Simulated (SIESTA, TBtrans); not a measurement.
# 21 atomic layers of GaAs(001), As-terminated, between Au(100) leads (relaxed at zero bias, lead layers held): electron transport

A study of how the conductance of 21 atomic layers of GaAs(001), As-terminated, between Au(100) leads (relaxed at zero bias, lead layers held) changes with the level of theory. The current runs along the third cell vector; the first and last atoms are layers of the leads.

Method: PBE, numerical atomic orbitals (DZP), PseudoDojo norm-conserving files converted to PSML; other levels are named step by step, in the first sound run; inputs show where later runs differ, in SIESTA 5.4.2 and TBtrans 5.4.2.

## Step 1: The structure

The cell holds 47 atoms: 26 Au, 11 As and 10 Ga. Cell: a = 4.170 Å, b = 4.170 Å, c = 56.313 Å, α = 90.0°, β = 90.0°, γ = 90.0°. Regions: left electrode layer, 8 atoms (8 Au); scattering region, 31 atoms (10 Au, 11 As and 10 Ga); right electrode layer, 8 atoms (8 Au). The structure's axis is c.

## Step 2: Relaxation with the leads held

Contact distances set the coupling to the leads, so they are relaxed before any transport step; the lead layers are held so that they stay copies of the electrode cell.

File RELAX.fdf:

```
SystemLabel RELAX
NumberOfAtoms 47
NumberOfSpecies 3
%block ChemicalSpeciesLabel
  1 79 Au
  2 33 As
  3 31 Ga
%endblock ChemicalSpeciesLabel
LatticeConstant 1.0 Ang
%block LatticeVectors
  4.170000 0.000000 0.000000
  0.000000 4.170000 0.000000
  0.000000 0.000000 56.313324
%endblock LatticeVectors
AtomicCoordinatesFormat Ang
%block AtomicCoordinatesAndAtomicSpecies
  0.000000 0.000000 1.042500 1
  2.085000 2.085000 1.042500 1
  2.085000 0.000000 3.127500 1
  0.000000 2.085000 3.127500 1
  0.000000 0.000000 5.212500 1
  2.085000 2.085000 5.212500 1
  2.085000 0.000000 7.297500 1
  0.000000 2.085000 7.297500 1
  0.000000 0.000000 9.382500 1
  2.085000 2.085000 9.382500 1
  2.085000 0.000000 11.467500 1
  0.000000 2.085000 11.467500 1
  0.000000 0.000000 13.070521 2
  2.085000 0.000000 14.474885 3
  2.085000 2.085000 15.879249 2
  0.000000 2.085000 17.283613 3
  0.000000 0.000000 18.687977 2
  2.085000 0.000000 20.092341 3
  2.085000 2.085000 21.496705 2
  0.000000 2.085000 22.901069 3
  0.000000 0.000000 24.305434 2
  2.085000 0.000000 25.709798 3
  2.085000 2.085000 27.114162 2
  0.000000 2.085000 28.518526 3
  0.000000 0.000000 29.922890 2
  2.085000 0.000000 31.327254 3
  2.085000 2.085000 32.731618 2
  0.000000 2.085000 34.135982 3
  0.000000 0.000000 35.540347 2
  2.085000 0.000000 36.944711 3
  2.085000 2.085000 38.349075 2
  0.000000 2.085000 39.753439 3
  0.000000 0.000000 41.157803 2
  2.085000 0.000000 42.760824 1
  0.000000 2.085000 42.760824 1
  0.000000 0.000000 44.845824 1
  2.085000 2.085000 44.845824 1
  2.085000 0.000000 46.930824 1
  0.000000 2.085000 46.930824 1
  0.000000 0.000000 49.015824 1
  2.085000 2.085000 49.015824 1
  2.085000 0.000000 51.100824 1
  0.000000 2.085000 51.100824 1
  0.000000 0.000000 53.185824 1
  2.085000 2.085000 53.185824 1
  2.085000 0.000000 55.270824 1
  0.000000 2.085000 55.270824 1
%endblock AtomicCoordinatesAndAtomicSpecies
XC.Functional GGA
XC.Authors PBE
PAO.BasisSize DZP
PAO.EnergyShift 0.01 Ry
PAO.SplitNorm 0.15
Mesh.Cutoff 200 Ry
ElectronicTemperature 1200 K
Spin non-polarized
MaxSCFIterations 100
SCF.MustConverge false
SCF.DM.Tolerance 0.001
SCF.H.Tolerance 0.01 eV
SCF.Mixer.Method Pulay
SCF.Mixer.Weight 0.1
SCF.Mixer.History 8
WriteMullikenPop 1
%block kgrid.MonkhorstPack
  3 0 0 0.0
  0 3 0 0.0
  0 0 1 0.0
%endblock kgrid.MonkhorstPack
MD.TypeOfRun Broyden
MD.Steps 14
MD.MaxForceTol 0.1 eV/Ang
MD.MaxDispl 0.15 Ang
Geometry.Must.Converge false
WriteForces true
WriteMDXmol true
%block Geometry.Constraints
  atom [1 -- 8]
  atom [40 -- 47]
%endblock Geometry.Constraints
```

Launch:

```
OMP_NUM_THREADS=1 mpirun -n 4 siesta RELAX.fdf > relax.out
```

The log of the run:

```text
[set-up: chosen lines alone; mixer, timer, moment and ruler lines and repeats of a warning are left out throughout]
                           *  WELCOME TO SIESTA  *
reinit: Reading from file RELAX.fdf
reinit: System Label: RELAX
Semicore shell(s) with  8 electrons included in the valence for Au
Semicore shell(s) with 10 electrons included in the valence for As
Semicore shell(s) with 10 electrons included in the valence for Ga
%block PAO.Basis                 # Define Basis set
# WARNING: This information might be incomplete!
Au                    5                    # Species label, number of l-shells
 n=5   0   1                         # n, l, Nzeta
   2.437
   1.000
 n=6   0   2                         # n, l, Nzeta
   6.130      4.444
   1.000      1.000
 n=5   1   1                         # n, l, Nzeta
   2.867
   1.000
 n=6   1   1                         # n, l, Nzeta
   6.130
   1.000
 n=5   2   2                         # n, l, Nzeta
   4.668      3.122
   1.000      1.000
As                    4                    # Species label, number of l-shells
 n=4   0   2                         # n, l, Nzeta
   4.878      3.442
   1.000      1.000
 n=4   1   2                         # n, l, Nzeta
   6.330      4.543
   1.000      1.000
 n=3   2   1                         # n, l, Nzeta
   2.547
   1.000
 n=4   2   1                         # n, l, Nzeta
   6.330
   1.000
Ga                    4                    # Species label, number of l-shells
 n=4   0   2                         # n, l, Nzeta
   5.761      4.135
   1.000      1.000
 n=4   1   2                         # n, l, Nzeta
   7.969      5.866
   1.000      1.000
 n=3   2   1                         # n, l, Nzeta
   3.094
   1.000
 n=4   2   1                         # n, l, Nzeta
   7.969
   1.000
%endblock PAO.Basis
siesta: System type = bulk
initatomlists: Number of atoms, orbitals, and projectors:     47   872  1028
redata: Spin configuration                          = none
redata: Mesh Cutoff                                 =   200.0000 Ry
redata: Max. number of SCF Iter                     =      100
Total number of electrons:   789.000000
siesta: k-grid: Number of k-points = 5
  [ 1 -- 8 ]
  [ 40 -- 47 ]
                        Begin Broyden opt. move =      0
Attempting to read DM from file... Failed...
InitMesh: MESH = 36 x 36 x 480 = 622080
InitMesh: Mesh cutoff (required, used) =   200.000   200.799 Ry
[...]
iscf     Eharris(eV)        E_KS(eV)     FreeEng(eV)     dDmax    Ef(eV) dHmax(eV)
   scf:    1  -116196.295833  -143633.074871  -143634.760587  1.655074 -0.494411886.859384
   scf:    2  8379014.879495  2567069.501115  2567069.096279 54.609977-21.731380**********
   scf:    3  -325559.173392  -136467.540418  -136468.618339 55.105302 -1.467998**********
   scf:    4  -149403.033004  -148623.090478  -148623.891449 11.296117 -1.979972717.435164
   scf:    5  -158180.213351  -157219.814974  -157220.398354  1.548807 -2.236477 55.284468
   scf:    6  -157179.548427  -157263.031120  -157263.634751  0.492969 -2.187419 62.812397
   scf:    7  -157269.538009  -157297.818466  -157298.429441  0.142819 -2.185891 47.849709
   scf:    8  -157330.040736  -157335.280579  -157335.859352  0.284488 -2.147139 14.067856
   scf:    9  -157326.181916  -157338.335858  -157338.905125  0.193115 -2.159228 25.318476
   scf:   10  -157352.294847  -157349.933441  -157350.499221  0.208299 -2.247255  9.435790
   scf:   11  -157345.290528  -157350.206618  -157350.767908  0.194345 -2.389192 17.546995
   scf:   12  -157355.962944  -157353.597005  -157354.140898  0.027320 -2.445528 11.251005
[... 95 or more further cycles, with the geometry moves between them ...]
   scf:    3  -165257.519717  -157280.819944  -157281.316542 43.201492 -2.846641 74.446132
   scf:    4  -157364.067761  -157353.750501  -157354.264409  0.149253 -2.681836 12.570060
   scf:    5  -157353.999901  -157355.336267  -157355.845261  0.063595 -2.676524  7.067901
   scf:    6  -157355.939571  -157355.825113  -157356.337686  0.021545 -2.672580  4.018992
   scf:    7  -157355.977054  -157355.905929  -157356.418417  0.002012 -2.667179  3.231478
   scf:    8  -157356.017947  -157355.966387  -157356.478877  0.001713 -2.661355  2.466505
   scf:    9  -157356.020221  -157355.994707  -157356.507193  0.001472 -2.657690  2.034111
   scf:   10  -157356.069462  -157356.052226  -157356.564926  0.002800 -2.642782  0.338917
   scf:   11  -157356.054428  -157356.053819  -157356.566541  0.000512 -2.640188  0.088671
   scf:   12  -157356.053916  -157356.053920  -157356.566664  0.000302 -2.639134  0.013036
   scf:   13  -157356.053943  -157356.053933  -157356.566670  0.000129 -2.639159  0.013021
   scf:   14  -157356.053923  -157356.053929  -157356.566677  0.000190 -2.639018  0.008261
SCF Convergence by DM+H criterion
max |DM_out - DM_in|         :     0.0001902730
max |H_out - H_in|      (eV) :     0.0082612365
SCF cycle converged after 14 iterations
[...]
siesta: E_KS(eV) =          -157356.0539
[...]
Max    0.082912    constrained
[...]
outcoor: Relaxed atomic coordinates (Ang):
[...]
siesta: Final energy (eV):
siesta:  Band Struct. =  -23498.582195
siesta:       Kinetic =   69989.217151
siesta:       Hartree =  370669.082657
siesta:         Edftu =       0.000000
siesta:       Eso     =       0.000000
siesta:    Ext. field =       0.000000
siesta:         Exch. =  -29500.973074
siesta:         Corr. =   -1734.186117
siesta:     Bulk bias =       0.000000
siesta:   Exch.-corr. =  -31235.159190
siesta:  Ion-electron = -813127.606781
siesta:       Ion-ion =  246348.412236
siesta:       Ekinion =       0.000000
siesta: D3 dispersion =       0.000000
siesta:         Total = -157356.053929
siesta:         Fermi =      -2.639018
[...]
WARNING: BASIS_ENTHALPY and BASIS_HARRIS_ENTHALPY files are deprecated. They will be removed in future releases.
[...]
Job completed
Job completed
```

The job ended after 9.1 min (4 MPI ranks of Arm Neoverse V2, shared host; peak memory 1.2 GiB).

Step by step:

```
step  energy less that of the first step (eV)
   1                                   0.0000
   2                                  -0.0869
   3                                  -0.2735
   4                                  -0.2956
   5                                  -0.3982
   6                                  -0.4113
   7                                  -0.4181
```

The atoms that moved most (Å):

```
atom     dx     dy      dz  length
Au35  0.000  0.000   0.242   0.242
Au11  0.000  0.000  -0.241   0.241
Au37  0.000  0.000   0.095   0.095
Ga14  0.000  0.000   0.091   0.091
Ga32  0.000  0.000  -0.090   0.090
As13  0.000  0.000   0.085   0.085
Au12  0.000  0.000   0.082   0.082
As33  0.000  0.000  -0.080   0.080
```

This step gave:

```yaml
free_energy: -157356.5667 eV
fermi_energy: -2.639 eV
orbitals: 872
largest_force_component_on_a_free_atom: 0.08291 eV/Å
geometry_steps: 8
```

The path lists 7 of the run's 8 geometries; the energy of the last one is missing from the table. From the first geometry to the last the energy changes by -0.428 eV.

## Step 3: Bulk run of the lead

This step: PBE, numerical atomic orbitals (DZP), PseudoDojo norm-conserving files converted to PSML; periodic bulk run (SIESTA 5.4.2).

System of this step: principal layer of the lead. The cell holds 8 atoms: 8 Au. Cell: a = 4.170 Å, b = 4.170 Å, c = 8.340 Å, α = 90.0°, β = 90.0°, γ = 90.0°. The structure's axis is c.

First the electrode alone: a periodic run of one principal layer, saved for the self-energies. Its Fermi level is the reference for all that follows.

File ELEC.fdf:

```
SystemLabel ELEC
NumberOfAtoms 8
NumberOfSpecies 3
%block ChemicalSpeciesLabel
  1 79 Au
  2 33 As
  3 31 Ga
%endblock ChemicalSpeciesLabel
LatticeConstant 1.0 Ang
%block LatticeVectors
  4.170000 0.000000 0.000000
  0.000000 4.170000 0.000000
  0.000000 0.000000 8.340000
%endblock LatticeVectors
AtomicCoordinatesFormat Ang
%block AtomicCoordinatesAndAtomicSpecies
  0.000000 0.000000 1.042500 1
  2.085000 2.085000 1.042500 1
  2.085000 0.000000 3.127500 1
  0.000000 2.085000 3.127500 1
  0.000000 0.000000 5.212500 1
  2.085000 2.085000 5.212500 1
  2.085000 0.000000 7.297500 1
  0.000000 2.085000 7.297500 1
%endblock AtomicCoordinatesAndAtomicSpecies
XC.Functional GGA
XC.Authors PBE
PAO.BasisSize DZP
PAO.EnergyShift 0.01 Ry
PAO.SplitNorm 0.15
Mesh.Cutoff 300 Ry
ElectronicTemperature 300 K
Spin non-polarized
MaxSCFIterations 200
SCF.MustConverge true
SCF.DM.Tolerance 0.0001
SCF.H.Tolerance 0.001 eV
SCF.Mixer.Method Pulay
SCF.Mixer.Weight 0.05
SCF.Mixer.History 10
WriteMullikenPop 1
%block kgrid.MonkhorstPack
  6 0 0 0.0
  0 6 0 0.0
  0 0 12 0.0
%endblock kgrid.MonkhorstPack
Diag.ParallelOverK true
TS.HS.Save true
TS.DE.Save true
```

Launch:

```
OMP_NUM_THREADS=1 mpirun -n 4 siesta ELEC.fdf > periodic.lead.out
```

The log of the run:

```text
[set-up: chosen lines alone; mixer, timer, moment and ruler lines and repeats of a warning are left out throughout]
                           *  WELCOME TO SIESTA  *
reinit: Reading from file ELEC.fdf
reinit: System Label: ELEC
Semicore shell(s) with  8 electrons included in the valence for Au
Semicore shell(s) with 10 electrons included in the valence for As
Semicore shell(s) with 10 electrons included in the valence for Ga
%block PAO.Basis                 # Define Basis set
# WARNING: This information might be incomplete!
Au                    5                    # Species label, number of l-shells
 n=5   0   1                         # n, l, Nzeta
   2.437
   1.000
 n=6   0   2                         # n, l, Nzeta
   6.130      4.444
   1.000      1.000
 n=5   1   1                         # n, l, Nzeta
   2.867
   1.000
 n=6   1   1                         # n, l, Nzeta
   6.130
   1.000
 n=5   2   2                         # n, l, Nzeta
   4.668      3.122
   1.000      1.000
As                    4                    # Species label, number of l-shells
 n=4   0   2                         # n, l, Nzeta
   4.878      3.442
   1.000      1.000
 n=4   1   2                         # n, l, Nzeta
   6.330      4.543
   1.000      1.000
 n=3   2   1                         # n, l, Nzeta
   2.547
   1.000
 n=4   2   1                         # n, l, Nzeta
   6.330
   1.000
Ga                    4                    # Species label, number of l-shells
 n=4   0   2                         # n, l, Nzeta
   5.761      4.135
   1.000      1.000
 n=4   1   2                         # n, l, Nzeta
   7.969      5.866
   1.000      1.000
 n=3   2   1                         # n, l, Nzeta
   3.094
   1.000
 n=4   2   1                         # n, l, Nzeta
   7.969
   1.000
%endblock PAO.Basis
siesta: System type = bulk
initatomlists: Number of atoms, orbitals, and projectors:      8   152   200
redata: Spin configuration                          = none
redata: Mesh Cutoff                                 =   300.0000 Ry
redata: Max. number of SCF Iter                     =      200
Total number of electrons:   152.000000
siesta: k-grid: Number of k-points = 240
Attempting to read DM from file... Failed...
InitMesh: MESH = 48 x 48 x 90 = 207360
InitMesh: Mesh cutoff (required, used) =   300.000   321.851 Ry
[...]
iscf     Eharris(eV)        E_KS(eV)     FreeEng(eV)     dDmax    Ef(eV) dHmax(eV)
   scf:    1   -32185.910798   -32225.055074   -32225.065596  1.796731  0.693016 11.990292
   scf:    2   -32236.641173   -32230.953244   -32230.963551  0.103014  0.419524 10.613905
   scf:    3   -32260.927681   -32251.847213   -32251.854933  0.662901 -1.443272  0.136670
   scf:    4   -32251.781225   -32251.820534   -32251.828362  0.018868 -1.514937  0.263518
   scf:    5   -32251.868657   -32251.850413   -32251.858054  0.016492 -1.559256  0.049754
   scf:    6   -32251.846700   -32251.849534   -32251.857133  0.007368 -1.545263  0.079564
   scf:    7   -32251.851424   -32251.850924   -32251.858540  0.005021 -1.556453  0.006072
   scf:    8   -32251.850931   -32251.850928   -32251.858544  0.000086 -1.556121  0.004432
   scf:    9   -32251.850934   -32251.850932   -32251.858548  0.000234 -1.555548  0.000206
mix: Pulay -- inversion failed, > SVD [rank/size] 4 / 8
   scf:   10   -32251.850932   -32251.850932   -32251.858548  0.000015 -1.555529  0.000039
SCF Convergence by DM+H criterion
max |DM_out - DM_in|         :     0.0000152629
max |H_out - H_in|      (eV) :     0.0000392254
SCF cycle converged after 10 iterations
[...]
siesta: E_KS(eV) =           -32251.8509
[...]
Max    0.027534    constrained
[...]
siesta: Final energy (eV):
siesta:  Band Struct. =   -5007.517998
siesta:       Kinetic =    9241.663714
siesta:       Hartree =    5919.499755
siesta:         Edftu =       0.000000
siesta:       Eso     =       0.000000
siesta:    Ext. field =       0.000000
siesta:         Exch. =   -5336.336540
siesta:         Corr. =    -329.981033
siesta:     Bulk bias =       0.000000
siesta:   Exch.-corr. =   -5666.317573
siesta:  Ion-electron =  -22022.383013
siesta:       Ion-ion =  -19724.313815
siesta:       Ekinion =       0.000000
siesta: D3 dispersion =       0.000000
siesta:         Total =  -32251.850932
siesta:         Fermi =      -1.555529
[...]
WARNING: BASIS_ENTHALPY and BASIS_HARRIS_ENTHALPY files are deprecated. They will be removed in future releases.
[...]
Mulliken Atomic Populations:
Atom #   charge [q] valence [e]  Species
     1    -0.000000   19.000000  Au
     2    -0.000000   19.000000  Au
     3    -0.000000   19.000000  Au
     4    -0.000000   19.000000  Au
     5     0.000000   19.000000  Au
     6     0.000000   19.000000  Au
     7     0.000000   19.000000  Au
     8     0.000000   19.000000  Au
--------------------
 Total     0.000000
[...]
Job completed
Job completed
```

Elapsed: 15 s, on 4 MPI ranks; peak memory 0.8 GiB.

Numbers from this step:

* free energy: -32251.8585 eV
* Fermi energy: -1.556 eV
* orbitals: 152
* largest coupling past the next principal layer: 0 eV

SIESTA lists orbital radii in bohr. The longest on the lead's atoms, 6.13 bohr, is 3.24 Å, so two such orbitals overlap up to 6.49 Å; the nearest atoms of layers two apart are 10.63 Å apart. The projectors of the pseudopotentials let the Hamiltonian reach a little farther than the overlap.

The open system couples each principal layer to its neighbours alone. The stored Hamiltonian has no element past the next layer.

(Part 1 of 3 ends here.)

[Logs are printed without paths, hosts, clocks, repeated set-up lines and the standing remarks that a program may print on its own settings, such as how far it seeks lower states.]

[Hosts, paths, dates, database ids (printed as entryN), source tags and the programs' standing remarks are cut or masked in the printed files.]

[The hand estimate by Mott's formula is printed only where it lies within 25 % of the full integral.]
